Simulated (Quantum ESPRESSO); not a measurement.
# 2H-WTe2, 1 layer, stepped through biaxial strain, part 6 of 7

Wanted: a table for 2H-WTe2, 1 layer against biaxial strain, and what can be fitted to it.

Quantum ESPRESSO 7.5; plane-wave DFT, PBE, GBRV ultrasoft pseudopotentials.

So far. Step 8 (Bands along a path, -4 %): Along this path the valence top lies at K and the conduction bottom between K and Γ. Step 9 (Relaxation with pw.x, -3 %): The relaxation lowers the energy by 10 meV an atom.

### 12. Relaxing the ions, 3 %

Level of this step: plane-wave DFT, PBE, GBRV ultrasoft pseudopotentials (Quantum ESPRESSO 7.5).

Contents of m7.relax.in:

```
&control
  prefix = 'm7.relax'
  outdir = './out'
  pseudo_dir = './pseudo'
  nstep = 40
  forc_conv_thr = 0.0003
  calculation = 'relax'
  tstress = .true.
/
&system
  ibrav = 0
  nat = 3
  ntyp = 2
  ecutwfc = 50
  ecutrho = 250
  occupations = 'smearing'
  smearing = 'fd'
  degauss = 0.002
/
&electrons
  conv_thr = 1e-09
  mixing_beta = 0.4
  electron_maxstep = 120
  mixing_mode = 'plain'
/
&ions
/
ATOMIC_SPECIES
  Te  127.6000  te_pbe_v1.uspp.F.UPF
  W   183.8400  w_pbe_v1.2.uspp.F.UPF
CELL_PARAMETERS angstrom
  3.67427471000000 0.00000000000000 0.00000000000000
  -1.83713735500000 3.18201523952000 0.00000000000000
  0.00000000000000 0.00000000000000 18.98363184400000
ATOMIC_POSITIONS crystal
  Te  0.333333333300 0.666666666700 0.404200749900
  W   0.000000000000 0.000000000000 0.500000000000
  Te  0.333333333300 0.666666666700 0.595799250100
K_POINTS automatic
  12 12 1 0 0 0
```

On the command line:

```bash
OMP_NUM_THREADS=1 mpirun -n 4 pw.x -nk 4 -in m7.relax.in > m7.relax.out
```

The log of the run:

```text
[banner, memory and clock lines left out]
Program PWSCF v.7.5 starts
[...]
Message from routine setup:
[...]
number of electrons       =        26.00
     number of Kohn-Sham states=           17
     kinetic-energy cutoff     =      50.0000  Ry
     charge density cutoff     =     250.0000  Ry
[...]
number of k points=    19  Fermi-Dirac smearing, width (Ry)=  0.0020
[...]
Dense  grid:   100051 G-vectors     FFT dimensions: (  36,  36, 192)
[...]
negative rho (up, down):  6.032E-02 0.000E+00
     Starting wfcs are   21 randomized atomic wfcs
[...]
negative rho (up, down):  6.222E-02 0.000E+00
[...]
estimated scf accuracy    <       0.09776936 Ry
[...]
negative rho (up, down):  6.255E-02 0.000E+00
[...]
estimated scf accuracy    <       0.13570127 Ry
[...]
negative rho (up, down):  6.430E-02 0.000E+00
[...]
estimated scf accuracy    <       0.01208231 Ry
[...]
negative rho (up, down):  6.533E-02 0.000E+00
[...]
estimated scf accuracy    <       0.00086902 Ry
[...]
negative rho (up, down):  6.539E-02 0.000E+00
[...]
estimated scf accuracy    <       0.00022230 Ry
[...]
negative rho (up, down):  6.538E-02 0.000E+00
[...]
estimated scf accuracy    <       0.00005462 Ry
[...]
negative rho (up, down):  6.530E-02 0.000E+00
[...]
estimated scf accuracy    <       0.00000370 Ry
[...]
negative rho (up, down):  6.522E-02 0.000E+00
[...]
estimated scf accuracy    <       0.00000044 Ry
[...]
negative rho (up, down):  6.517E-02 0.000E+00
[...]
estimated scf accuracy    <       0.00000012 Ry
[...]
negative rho (up, down):  6.517E-02 0.000E+00
[...]
estimated scf accuracy    <       0.00000007 Ry
[...]
negative rho (up, down):  6.516E-02 0.000E+00
[...]
estimated scf accuracy    <          1.4E-09 Ry
[...]
negative rho (up, down):  6.516E-02 0.000E+00
[...]
the Fermi energy is     0.8373 ev
!    total energy              =    -212.14129540 Ry
     estimated scf accuracy    <          3.6E-10 Ry
     smearing contrib. (-TS)   =      -0.00000000 Ry
     internal energy E=F+TS    =    -212.14129540 Ry
[...]
one-electron contribution =    -734.13957744 Ry
     hartree contribution      =     367.39179144 Ry
     xc contribution           =     -69.99750378 Ry
     ewald contribution        =     224.60399438 Ry
     convergence has been achieved in  12 iterations
     negative rho (up, down):  6.516E-02 0.000E+00
[...]
Total force =     0.030159     Total SCF correction =     0.000040
[...]
negative rho (up, down):  6.516E-02 0.000E+00
[...]
negative rho (up, down):  6.515E-02 0.000E+00
[...]
negative rho (up, down):  6.516E-02 0.000E+00
[...]
estimated scf accuracy    <       0.00006085 Ry
[...]
negative rho (up, down):  6.515E-02 0.000E+00
[...]
estimated scf accuracy    <       0.00011922 Ry
[...]
negative rho (up, down):  6.515E-02 0.000E+00
[...]
estimated scf accuracy    <       0.00000479 Ry
[...]
negative rho (up, down):  6.515E-02 0.000E+00
[...]
estimated scf accuracy    <       0.00000075 Ry
[...]
negative rho (up, down):  6.515E-02 0.000E+00
[...]
estimated scf accuracy    <       0.00000006 Ry
[...]
negative rho (up, down):  6.515E-02 0.000E+00
[...]
estimated scf accuracy    <       0.00000005 Ry
[...]
negative rho (up, down):  6.515E-02 0.000E+00
[...]
estimated scf accuracy    <          2.1E-09 Ry
[...]
negative rho (up, down):  6.515E-02 0.000E+00
[...]
the Fermi energy is     0.8127 ev
!    total energy              =    -212.14208553 Ry
     estimated scf accuracy    <          5.0E-10 Ry
     smearing contrib. (-TS)   =      -0.00000000 Ry
     internal energy E=F+TS    =    -212.14208553 Ry
[...]
one-electron contribution =    -736.25910765 Ry
     hartree contribution      =     368.44547792 Ry
     xc contribution           =     -70.01266404 Ry
     ewald contribution        =     225.68420825 Ry
     convergence has been achieved in   8 iterations
     negative rho (up, down):  6.515E-02 0.000E+00
[...]
Total force =     0.022192     Total SCF correction =     0.000056
[...]
negative rho (up, down):  6.515E-02 0.000E+00
[...]
negative rho (up, down):  6.514E-02 0.000E+00
[...]
negative rho (up, down):  6.515E-02 0.000E+00
[...]
estimated scf accuracy    <       0.00007399 Ry
[...]
negative rho (up, down):  6.514E-02 0.000E+00
[...]
estimated scf accuracy    <       0.00013852 Ry
[...]
negative rho (up, down):  6.514E-02 0.000E+00
[...]
estimated scf accuracy    <       0.00000527 Ry
[...]
negative rho (up, down):  6.514E-02 0.000E+00
[...]
estimated scf accuracy    <       0.00000088 Ry
[...]
negative rho (up, down):  6.514E-02 0.000E+00
[...]
estimated scf accuracy    <       0.00000005 Ry
[...]
negative rho (up, down):  6.514E-02 0.000E+00
[...]
estimated scf accuracy    <       0.00000004 Ry
[...]
negative rho (up, down):  6.514E-02 0.000E+00
[...]
estimated scf accuracy    <          8.0E-10 Ry
[...]
negative rho (up, down):  6.514E-02 0.000E+00
[...]
estimated scf accuracy    <          1.6E-10 Ry
[...]
negative rho (up, down):  6.514E-02 0.000E+00
[...]
the Fermi energy is     0.7843 ev
!    total energy              =    -212.14267257 Ry
     estimated scf accuracy    <          4.4E-11 Ry
     smearing contrib. (-TS)   =      -0.00000000 Ry
     internal energy E=F+TS    =    -212.14267257 Ry
[...]
one-electron contribution =    -738.59184149 Ry
     hartree contribution      =     369.60532140 Ry
     xc contribution           =     -70.02955342 Ry
     ewald contribution        =     226.87340094 Ry
     convergence has been achieved in   9 iterations
     negative rho (up, down):  6.514E-02 0.000E+00
[...]
Total force =     0.013142     Total SCF correction =     0.000016
[...]
negative rho (up, down):  6.514E-02 0.000E+00
[...]
negative rho (up, down):  6.512E-02 0.000E+00
[...]
negative rho (up, down):  6.514E-02 0.000E+00
[...]
estimated scf accuracy    <       0.00015257 Ry
[...]
negative rho (up, down):  6.512E-02 0.000E+00
[...]
estimated scf accuracy    <       0.00026687 Ry
[...]
negative rho (up, down):  6.512E-02 0.000E+00
[...]
estimated scf accuracy    <       0.00001157 Ry
[...]
negative rho (up, down):  6.511E-02 0.000E+00
[...]
estimated scf accuracy    <       0.00000184 Ry
[...]
negative rho (up, down):  6.512E-02 0.000E+00
[...]
estimated scf accuracy    <       0.00000012 Ry
[...]
negative rho (up, down):  6.512E-02 0.000E+00
[...]
estimated scf accuracy    <       0.00000009 Ry
[...]
negative rho (up, down):  6.512E-02 0.000E+00
[...]
estimated scf accuracy    <          2.2E-09 Ry
[...]
negative rho (up, down):  6.512E-02 0.000E+00
[...]
estimated scf accuracy    <          2.2E-09 Ry
[...]
negative rho (up, down):  6.512E-02 0.000E+00
[...]
estimated scf accuracy    <          2.7E-10 Ry
[...]
negative rho (up, down):  6.512E-02 0.000E+00
[...]
estimated scf accuracy    <          9.7E-11 Ry
[...]
negative rho (up, down):  6.512E-02 0.000E+00
[...]
the Fermi energy is     0.7413 ev
!    total energy              =    -212.14297828 Ry
     estimated scf accuracy    <          4.2E-12 Ry
     smearing contrib. (-TS)   =      -0.00000000 Ry
     internal energy E=F+TS    =    -212.14297828 Ry
[...]
one-electron contribution =    -741.97908344 Ry
     hartree contribution      =     371.28870537 Ry
     xc contribution           =     -70.05445492 Ry
     ewald contribution        =     228.60185471 Ry
     convergence has been achieved in  11 iterations
     negative rho (up, down):  6.512E-02 0.000E+00
[...]
Total force =     0.000566     Total SCF correction =     0.000005
[...]
negative rho (up, down):  6.512E-02 0.000E+00
[...]
negative rho (up, down):  6.512E-02 0.000E+00
[...]
negative rho (up, down):  6.512E-02 0.000E+00
[...]
estimated scf accuracy    <       0.00000025 Ry
[...]
negative rho (up, down):  6.512E-02 0.000E+00
[...]
estimated scf accuracy    <       0.00000043 Ry
[...]
negative rho (up, down):  6.512E-02 0.000E+00
[...]
estimated scf accuracy    <       0.00000002 Ry
[...]
negative rho (up, down):  6.512E-02 0.000E+00
[...]
estimated scf accuracy    <          2.9E-09 Ry
[...]
negative rho (up, down):  6.512E-02 0.000E+00
[...]
estimated scf accuracy    <          1.7E-10 Ry
[...]
negative rho (up, down):  6.512E-02 0.000E+00
[...]
estimated scf accuracy    <          1.0E-10 Ry
[...]
negative rho (up, down):  6.512E-02 0.000E+00
[...]
the Fermi energy is     0.7431 ev
!    total energy              =    -212.14297884 Ry
     estimated scf accuracy    <          1.2E-12 Ry
     smearing contrib. (-TS)   =      -0.00000000 Ry
     internal energy E=F+TS    =    -212.14297883 Ry
[...]
one-electron contribution =    -741.83933799 Ry
     hartree contribution      =     371.21927547 Ry
     xc contribution           =     -70.05341842 Ry
     ewald contribution        =     228.53050211 Ry
     convergence has been achieved in   7 iterations
     negative rho (up, down):  6.512E-02 0.000E+00
[...]
Total force =     0.000013     Total SCF correction =     0.000002
[...]
negative rho (up, down):  6.512E-02 0.000E+00
[...]
```

Wall time 97 s (4 MPI ranks of Arm Neoverse V1, shared host); peak memory 1 GiB; 6.5 min of CPU time.

Relaxation path:

| step | energy less that of the first step (eV) | largest force (eV/Å) |
| --- | --- | --- |
| 1 | 0.0000 | 0.5483 |
| 2 | -0.0108 | 0.4035 |
| 3 | -0.0187 | 0.2389 |
| 4 | -0.0229 | 0.0103 |
| 5 | -0.0229 | 0.0002 |

The atoms that moved most (Å):

| atom | dx | dy | dz | length |
| --- | --- | --- | --- | --- |
| Te1 | 0.000 | 0.000 | 0.041 | 0.041 |
| Te3 | 0.000 | 0.000 | -0.041 | 0.041 |

Final coordinates:

```
CELL_PARAMETERS angstrom
3.67427 0.00000 0.00000
-1.83714 3.18202 0.00000
0.00000 0.00000 18.98363
ATOMIC_POSITIONS crystal
Te 0.33333 0.66667 0.40636
W 0.00000 0.00000 0.50000
Te 0.33333 0.66667 0.59364
```

The relaxation lowers the energy by 8 meV an atom.

Read from the output:

| Item | Value |
| --- | --- |
| free energy | -2886.3523 eV |
| Fermi energy | 0.7431 eV |

### 13. SCF with pw.x, 3 %

Contents of m7.scf.in:

```
&control
  prefix = 'm7.scf'
  outdir = './out'
  pseudo_dir = './pseudo'
  calculation = 'scf'
  tprnfor = .true.
/
&system
  ibrav = 0
  nat = 3
  ntyp = 2
  ecutwfc = 40
  ecutrho = 200
  occupations = 'smearing'
  smearing = 'fd'
  degauss = 0.002
  nbnd = 17
/
&electrons
  conv_thr = 1e-09
  mixing_beta = 0.4
  electron_maxstep = 120
  mixing_mode = 'plain'
/
ATOMIC_SPECIES
  Te  127.6000  te_pbe_v1.uspp.F.UPF
  W   183.8400  w_pbe_v1.2.uspp.F.UPF
CELL_PARAMETERS angstrom
  3.67427471000000 0.00000000000000 0.00000000000000
  -1.83713735500000 3.18201523952000 0.00000000000000
  0.00000000000000 0.00000000000000 18.98363184400000
ATOMIC_POSITIONS crystal
  Te  0.333333333300 0.666666666700 0.406359469300
  W   0.000000000000 0.000000000000 0.500000000000
  Te  0.333333333300 0.666666666700 0.593640530700
K_POINTS automatic
  12 12 1 0 0 0
```

On the command line:

```bash
OMP_NUM_THREADS=1 mpirun -n 4 pw.x -nk 4 -in m7.scf.in > m7.scf.out
```

The log of the run:

```text
[banner, memory and clock lines left out]
Program PWSCF v.7.5 starts
[...]
Message from routine setup:
[...]
number of electrons       =        26.00
     number of Kohn-Sham states=           17
     kinetic-energy cutoff     =      40.0000  Ry
     charge density cutoff     =     200.0000  Ry
[...]
number of k points=    19  Fermi-Dirac smearing, width (Ry)=  0.0020
[...]
Dense  grid:    71609 G-vectors     FFT dimensions: (  32,  32, 162)
[...]
negative rho (up, down):  6.618E-02 0.000E+00
     Starting wfcs are   21 randomized atomic wfcs
[...]
negative rho (up, down):  6.740E-02 0.000E+00
[...]
estimated scf accuracy    <       0.09486619 Ry
[...]
negative rho (up, down):  6.755E-02 0.000E+00
[...]
estimated scf accuracy    <       0.11856741 Ry
[...]
negative rho (up, down):  6.866E-02 0.000E+00
[...]
estimated scf accuracy    <       0.01088997 Ry
[...]
negative rho (up, down):  6.931E-02 0.000E+00
[...]
estimated scf accuracy    <       0.00079458 Ry
[...]
negative rho (up, down):  6.937E-02 0.000E+00
[...]
estimated scf accuracy    <       0.00018520 Ry
[...]
negative rho (up, down):  6.935E-02 0.000E+00
[...]
estimated scf accuracy    <       0.00003581 Ry
[...]
negative rho (up, down):  6.930E-02 0.000E+00
[...]
estimated scf accuracy    <       0.00000191 Ry
[...]
negative rho (up, down):  6.923E-02 0.000E+00
[...]
estimated scf accuracy    <       0.00000032 Ry
[...]
negative rho (up, down):  6.921E-02 0.000E+00
[...]
estimated scf accuracy    <       0.00000016 Ry
[...]
negative rho (up, down):  6.920E-02 0.000E+00
[...]
estimated scf accuracy    <       0.00000009 Ry
[...]
negative rho (up, down):  6.920E-02 0.000E+00
[...]
estimated scf accuracy    <          2.1E-09 Ry
[...]
negative rho (up, down):  6.920E-02 0.000E+00
[...]
the Fermi energy is     0.7425 ev
!    total energy              =    -212.13775221 Ry
     estimated scf accuracy    <          3.8E-11 Ry
     smearing contrib. (-TS)   =      -0.00000000 Ry
     internal energy E=F+TS    =    -212.13775221 Ry
[...]
one-electron contribution =    -741.82244181 Ry
     hartree contribution      =     371.20830914 Ry
     xc contribution           =     -70.05412166 Ry
     ewald contribution        =     228.53050212 Ry
     convergence has been achieved in  12 iterations
     negative rho (up, down):  6.920E-02 0.000E+00
[...]
Total force =     0.000102     Total SCF correction =     0.000000
[...]
```

Elapsed: 19 s, on 4 MPI ranks; peak memory 0.74 GiB; 77 s of CPU time.

Read from the output:

* free energy: -2886.2812 eV
* Fermi energy: 0.7425 eV
* valence top, on the run's zero: 0.3538 eV
* conduction bottom, on the run's zero: 1.131 eV
* gap by band count: 0.7773 eV

### 14. Self-consistent run, 3 %

Level of this step: plane-wave DFT, PBE, PseudoDojo fully relativistic norm-conserving pseudopotentials (Quantum ESPRESSO 7.5).

m7.soc.in is the input of step 13 with these lines changed:

```diff
@@ -1,3 +1,3 @@
 &control
-  prefix = 'm7.scf'
+  prefix = 'm7.soc'
   outdir = './out'
@@ -11,4 +11,4 @@
   ntyp = 2
-  ecutwfc = 40
-  ecutrho = 200
+  ecutwfc = 68
+  ecutrho = 272
   occupations = 'smearing'
@@ -16,6 +16,8 @@
   degauss = 0.002
-  nbnd = 17
+  noncolin = .true.
+  lspinorb = .true.
+  nbnd = 52
 /
 &electrons
-  conv_thr = 1e-09
+  conv_thr = 1e-07
   mixing_beta = 0.4
@@ -25,4 +27,4 @@
 ATOMIC_SPECIES
-  Te  127.6000  te_pbe_v1.uspp.F.UPF
-  W   183.8400  w_pbe_v1.2.uspp.F.UPF
+  Te  127.6000  Te.dojo-fr-pbe-0.4-standard.upf
+  W   183.8400  W.dojo-fr-pbe-0.4-standard.upf
 CELL_PARAMETERS angstrom
@@ -36,2 +38,2 @@
 K_POINTS automatic
-  12 12 1 0 0 0
+  6 6 1 0 0 0
```

On the command line:

```bash
OMP_NUM_THREADS=1 mpirun -n 4 pw.x -nk 2 -in m7.soc.in > m7.soc.out
```

The log of the run:

```text
[banner, memory and clock lines left out]
Program PWSCF v.7.5 starts
[...]
Message from routine setup:
[...]
number of electrons       =        46.00
     number of Kohn-Sham states=           52
     kinetic-energy cutoff     =      68.0000  Ry
     charge density cutoff     =     272.0000  Ry
[...]
number of k points=     7  Fermi-Dirac smearing, width (Ry)=  0.0020
[...]
Dense  grid:   113553 G-vectors     FFT dimensions: (  40,  40, 192)
[...]
negative rho (up, down):  7.193E-05 0.000E+00
     Starting wfcs are   56 randomized atomic wfcs
[...]
negative rho (up, down):  3.992E-05 0.000E+00
[...]
estimated scf accuracy    <       0.10180136 Ry
[...]
negative rho (up, down):  3.101E-05 0.000E+00
[...]
estimated scf accuracy    <       0.15488530 Ry
[...]
negative rho (up, down):  7.701E-06 0.000E+00
[...]
estimated scf accuracy    <       0.00643298 Ry
[...]
negative rho (up, down):  1.860E-06 0.000E+00
[...]
estimated scf accuracy    <       0.00204268 Ry
[...]
negative rho (up, down):  1.526E-07 0.000E+00
[...]
estimated scf accuracy    <       0.00022459 Ry
[...]
estimated scf accuracy    <       0.00000482 Ry
[...]
estimated scf accuracy    <       0.00000907 Ry
[...]
estimated scf accuracy    <       0.00000014 Ry
[...]
the Fermi energy is     1.7519 ev
!    total energy              =    -571.24319033 Ry
     estimated scf accuracy    <       0.00000003 Ry
     smearing contrib. (-TS)   =      -0.00000045 Ry
     internal energy E=F+TS    =    -571.24318988 Ry
[...]
one-electron contribution =   -2144.29500946 Ry
     hartree contribution      =    1071.98068409 Ry
     xc contribution           =    -131.61894857 Ry
     ewald contribution        =     632.69008406 Ry
     convergence has been achieved in   9 iterations
[...]
Total force =     0.000066     Total SCF correction =     0.001201
[...]
```

Wall time 69 s (4 MPI ranks); peak memory 0.94 GiB; 4.6 min of CPU time.

Numbers from this step:

- free energy: -7772.1595 eV
- Fermi energy: 1.752 eV
- valence top, on the run's zero: 1.521 eV
- conduction bottom, on the run's zero: 1.989 eV
- gap by band count: 0.4674 eV

(Part 6 of 7 ends here.)

[Logs are printed without paths, hosts, clocks, repeated set-up lines and the standing remarks that a program may print on its own settings, such as how far it seeks lower states.]

[Hosts, paths, dates, database ids (printed as entryN), source tags and the programs' standing remarks are cut or masked in the printed files.]

[Maps of the electrostatic potential energy from the unnamed code leave out the sawtooth potential of an applied field or a dipole correction, so their vacuum need not be flat; planar profiles and work functions include it.]
